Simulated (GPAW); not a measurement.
# Work function of 1T-SbSI monolayer at several levels, part 3 of 3

How far do functional and basis move the work function of 1T-SbSI monolayer? Where a layer proves gapped, the work function hangs on where the smearing puts the Fermi level, and the band edges take its place.

GPAW 26.7.0; GPAW, PAW setups; layer in a repeated cell with vacuum, relaxation of atoms and in-plane cell (the session's first sound run).

So far, upper work function (eV): step 3 (plane waves, PBE) 5.30; step 4 (self-consistent run: xc = "revPBE") 5.19; step 5 (self-consistent run: xc = "vdW-DF2", GPAW, PAW setups, GPAW) 5.67; step 6 (OptPBE vdW: xc = "optPBE-vdW", GPAW, PAW setups, GPAW) 5.50; step 7 (self-consistent run: xc = "RPBE") 5.19.

## (8) Self-consistent run: xc = "LDA"

Level of this step: GPAW, PAW setups; slab in vacuum (GPAW).

The same geometry under LDA, to see how far the functional moves the levels against the vacuum.

File run.py:

```python
import json
import numpy as np
from ase import Atoms
from gpaw import GPAW, PW

slab = Atoms(
    ['I', 'Sb', 'S'],
    positions=[
        [2.04192, 1.17891, 7.00000],
        [0.00000, -0.00000, 9.13938],
        [0.00000, 2.35781, 10.44610]],
    cell=[[4.08384, 0.0, 0.0], [-2.04192, 3.53672, 0.0], [0.0, 0.0, 17.4461]],
    pbc=[True, True, False])

slab.calc = GPAW(mode=PW(400), xc='LDA', kpts={'size': (9, 9, 1), 'gamma': True},
                 occupations={'name': 'fermi-dirac', 'width': 0.05}, nbands='160%',
                 convergence={'density': 1e-05}, maxiter=200,
                 poissonsolver={'dipolelayer': 'xy'},
                 symmetry={'tolerance': 1e-3}, txt='slab.txt')
result = {}
energy = slab.get_potential_energy()
fermi = slab.calc.get_fermi_level()
v = slab.calc.get_electrostatic_potential().mean((0, 1)) - fermi
n = slab.calc.get_pseudo_density().mean((0, 1))
L = slab.cell[2, 2]
z = np.arange(len(v)) * L / len(v)
low, high = slab.positions[:, 2].min(), slab.positions[:, 2].max()
below, above = np.interp([low - 4.8, high + 4.8], z, v)
slopes = [np.interp(x, z, np.gradient(v, z)) for x in (low - 4.8, high + 4.8)]
eps = np.array([[slab.calc.get_eigenvalues(k, s) for k in range(len(slab.calc.get_ibz_k_points()))]
                for s in range(slab.calc.get_number_of_spins())]) - fermi
top, bottom = eps[eps < 0].max(), eps[eps > 0].min()
dipole = slab.get_dipole_moment()[2]
print(f'energy {energy:.4f} eV, Fermi level {fermi:.4f} eV, dipole {dipole:.5f} e A')
print(f'potential 4.8 A off the faces, from the Fermi level: lower {below:.4f} eV, upper {above:.4f} eV')
print(f'slope of the potential there: lower {slopes[0]:.5f}, upper {slopes[1]:.5f} eV/A')
print(f'nearest levels on the mesh: {top:.4f} and {bottom:.4f} eV')
print('magnetic moment', round(slab.get_magnetic_moment(), 3))
result.update(energy=energy, fermi=fermi, dipole=dipole, below=below, above=above, slopes=slopes, edges=[top, bottom],
              z=z.tolist(), v=v.tolist(), n=n.tolist(), positions=slab.positions.tolist(),
              forces=slab.get_forces(apply_constraint=False).tolist(), moments=slab.get_magnetic_moments().tolist())
json.dump(result, open('result.json', 'w'))
```

On the command line:

```bash
> OMP_NUM_THREADS=1 OPENBLAS_NUM_THREADS=1 python run.py
```

Output:

```text
energy -12.2325 eV, Fermi level -1.6950 eV, dipole -0.03057 e A
potential 4.8 A off the faces, from the Fermi level: lower 5.1876 eV, upper 5.5703 eV
slope of the potential there: lower -0.00013, upper 0.00007 eV/A
nearest levels on the mesh: -0.7863 and 0.6907 eV
magnetic moment 0.0
```

Wall time 35 s (1 thread of Arm Neoverse N1, shared host); peak memory 0.2 GiB.

Numbers from this step:

| Quantity | Value |
| --- | --- |
| dipole along the normal | -0.03057 e·Å |
| levels nearest the Fermi level on the mesh | -0.7863, 0.6907 eV from the Fermi level |
| upper work function | 5.570 eV |
| lower work function | 5.188 eV |
| upper ionisation energy | 6.357 eV |

Electrostatic potential energy of an electron (without an applied field's), less the Fermi level, planar mean against z:

```
z (Å)  electrostatic potential energy of an electron (without an applied field's), less the Fermi level, planar mean (eV)
  0.0                                                                                                                5.38
  0.5                                                                                                                5.19
  1.0                                                                                                                5.19
  1.5                                                                                                                5.19
  2.0                                                                                                                5.19
  2.5                                                                                                                5.19
  3.0                                                                                                                5.19
  3.5                                                                                                                5.19
  4.0                                                                                                                5.18
  4.5                                                                                                                5.16
  5.0                                                                                                                5.05
  5.5                                                                                                                4.57
  6.0                                                                                                                2.45
  6.5                                                                                                               -5.23
  7.0                                                                                                               -14.6
  7.5                                                                                                               -5.97
  8.0                                                                                                              -0.156
  8.5                                                                                                               -3.66
  9.0                                                                                                               -13.1
  9.5                                                                                                               -10.1
 10.0                                                                                                               -6.49
 10.5                                                                                                               -10.2
 11.0                                                                                                              -0.141
 11.5                                                                                                                4.27
 12.0                                                                                                                5.29
 12.5                                                                                                                5.51
 13.0                                                                                                                5.56
 13.5                                                                                                                5.57
 14.0                                                                                                                5.57
 14.5                                                                                                                5.57
 15.0                                                                                                                5.57
 15.5                                                                                                                5.57
 16.0                                                                                                                5.57
 16.5                                                                                                                5.57
 17.0                                                                                                                5.57
```

The highest filled level lies 0.786 eV under the Fermi level, so the ionisation energy from the upper face is 5.570 + 0.786 = 6.357 eV, against 6.130 eV in the base run.

## (9) Real-space grid: mode = "fd"

A real-space grid is a second complete basis, so it checks the plane-wave result.

run.py, as its differences from that of step 8:

```diff
@@ -3,3 +3,3 @@
 from ase import Atoms
-from gpaw import GPAW, PW
+from gpaw import GPAW
 
@@ -14,3 +14,3 @@
 
-slab.calc = GPAW(mode=PW(400), xc='LDA', kpts={'size': (9, 9, 1), 'gamma': True},
+slab.calc = GPAW(mode='fd', h=0.18, xc='PBE', kpts={'size': (9, 9, 1), 'gamma': True},
                  occupations={'name': 'fermi-dirac', 'width': 0.05}, nbands='160%',
```

Output:

```text
energy -10.7858 eV, Fermi level -5.0914 eV, dipole -0.03272 e A
potential 4.8 A off the faces, from the Fermi level: lower 4.8869 eV, upper 5.2957 eV
slope of the potential there: lower -0.00009, upper 0.00005 eV/A
nearest levels on the mesh: -0.8321 and 0.7381 eV
magnetic moment 0.0
```

Elapsed: 2.2 min, on 1 thread; peak memory 0.47 GiB.

This step gave:

* dipole along the normal: -0.03272 e·Å
* levels nearest the Fermi level on the mesh: -0.8321, 0.7381 eV from the Fermi level
* upper work function: 5.296 eV
* lower work function: 4.887 eV
* upper ionisation energy: 6.128 eV

The highest filled level lies 0.832 eV under the Fermi level, so the ionisation energy from the upper face is 5.296 + 0.832 = 6.128 eV, against 6.130 eV in the base run.

## (10) Atomic orbitals: mode = "lcao"

Atom-centred orbitals end a few angstrom from the surface, which tests how much the density's tail matters.

run.py, as its differences from that of step 9:

```diff
@@ -14,4 +14,4 @@
 
-slab.calc = GPAW(mode='fd', h=0.18, xc='PBE', kpts={'size': (9, 9, 1), 'gamma': True},
-                 occupations={'name': 'fermi-dirac', 'width': 0.05}, nbands='160%',
+slab.calc = GPAW(mode='lcao', basis='dzp', h=0.18, xc='PBE', kpts={'size': (9, 9, 1), 'gamma': True},
+                 occupations={'name': 'fermi-dirac', 'width': 0.05}, nbands='120%',
                  convergence={'density': 1e-05}, maxiter=200,
```

Output:

```text
energy -9.7238 eV, Fermi level -4.9204 eV, dipole -0.03957 e A
potential 4.8 A off the faces, from the Fermi level: lower 4.6731 eV, upper 5.1677 eV
slope of the potential there: lower 0.00000, upper 0.00000 eV/A
nearest levels on the mesh: -0.8409 and 0.7599 eV
magnetic moment 0.0
```

The job ended after 33 s (1 thread; peak memory 0.27 GiB).

Numbers from this step:

```
dipole along the normal                    : -0.03957 e·Å
levels nearest the Fermi level on the mesh : -0.8409, 0.7599 eV from the Fermi level
upper work function                        : 5.168 eV
lower work function                        : 4.673 eV
upper ionisation energy                    : 6.009 eV
```

The highest filled level lies 0.841 eV under the Fermi level, so the ionisation energy from the upper face is 5.168 + 0.841 = 6.009 eV, against 6.130 eV in the base run.

## (11) All levels side by side

Times are for 1 thread of Arm Neoverse N1, shared host. The runs compared:

```
no.         run  upper ionisation energy (eV)     time  memory (GiB)
  1          pw                         6.130     39 s           0.2
  2      revPBE                         6.040     37 s          0.21
  3     vdW DF2                         6.530     56 s          0.37
  4  optPBE vdW                         6.353     54 s          0.37
  5        RPBE                         6.044     37 s          0.21
  6         LDA                         6.357     35 s           0.2
  7          fd                         6.128  2.2 min          0.47
  8        lcao                         6.009     33 s          0.27
```

## (12) Side by side

Results and costs are gathered.

This step: comparison of work functions, dipole and cost (GPAW 26.7.0).

Ladder, by row:

```
      step  code  work function, upper (eV)  work function, lower (eV)  dipole (e Å)  wall time (s)  peak memory (GiB)  threads
        pw  GPAW                      5.297                      4.887      -0.03275           38.6                0.2        1
    revPBE  GPAW                      5.187                      4.777      -0.03273          36.98               0.21        1
   vdW-DF2  GPAW                      5.674                      5.253      -0.03359          55.74               0.37        1
optPBE-vdW  GPAW                        5.5                      5.089      -0.03282          54.25               0.37        1
      RPBE  GPAW                      5.186                      4.773      -0.03304          37.04               0.21        1
       LDA  GPAW                       5.57                      5.188      -0.03057          35.39                0.2        1
        fd  GPAW                      5.296                      4.887      -0.03272          130.8               0.47        1
      lcao  GPAW                      5.168                      4.673      -0.03957          33.03               0.27        1
```

## (13) What came out

```yaml
work_function_upper_and_lower_face_fermi_level_placed_in_the_gap_by_the_smearing: 5.297 and 4.887 eV
ionisation_energy_from_the_upper_face_highest_filled_level_on_the_mesh: 6.13 eV
electron_affinity_from_the_upper_face_lowest_empty_kohn_sham_level_on_the_mesh: 4.56 eV
dipole_along_the_normal: -0.0328 e Å
```

With plane waves and PBE the ionisation energy from the upper face is 6.13 eV and the Kohn-Sham electron affinity 4.56 eV. The two faces differ by 0.41 eV, the step that the slab's dipole makes (e p/(ε0 A) gives 0.41 eV), so the dipole layer is needed. The levels nearest the Fermi level on the mesh lie 1.57 eV apart, so the slab is gapped there: the smearing puts the Fermi level inside the gap, and from either face the ionisation energy is the work function plus 0.83 eV. Both are Kohn-Sham levels on the mesh, and semilocal gaps are too small, so the affinity tends to come out too large and the ionisation energy too small. Work functions of a gapped slab move with the place of the Fermi level in the gap; over the runs without a planted fault the highest filled level on the mesh lies 6.01 (lcao) to 6.53 eV (vdW-DF2) under the upper vacuum level. With elements this heavy, spin-orbit coupling can move band edges by tenths of an eV. The relaxation of atoms and cell ran in a fully periodic cell without the dipole layer, so the atoms of this polar layer felt a small spurious field. The layer's cell and atoms come from the relaxation; spin-orbit coupling and temperature are left out.

[Logs are printed without paths, hosts, clocks, repeated set-up lines and the standing remarks that a program may print on its own settings, such as how far it seeks lower states.]

[Hosts, paths, dates, database ids (printed as entryN), source tags and the programs' standing remarks are cut or masked in the printed files.]
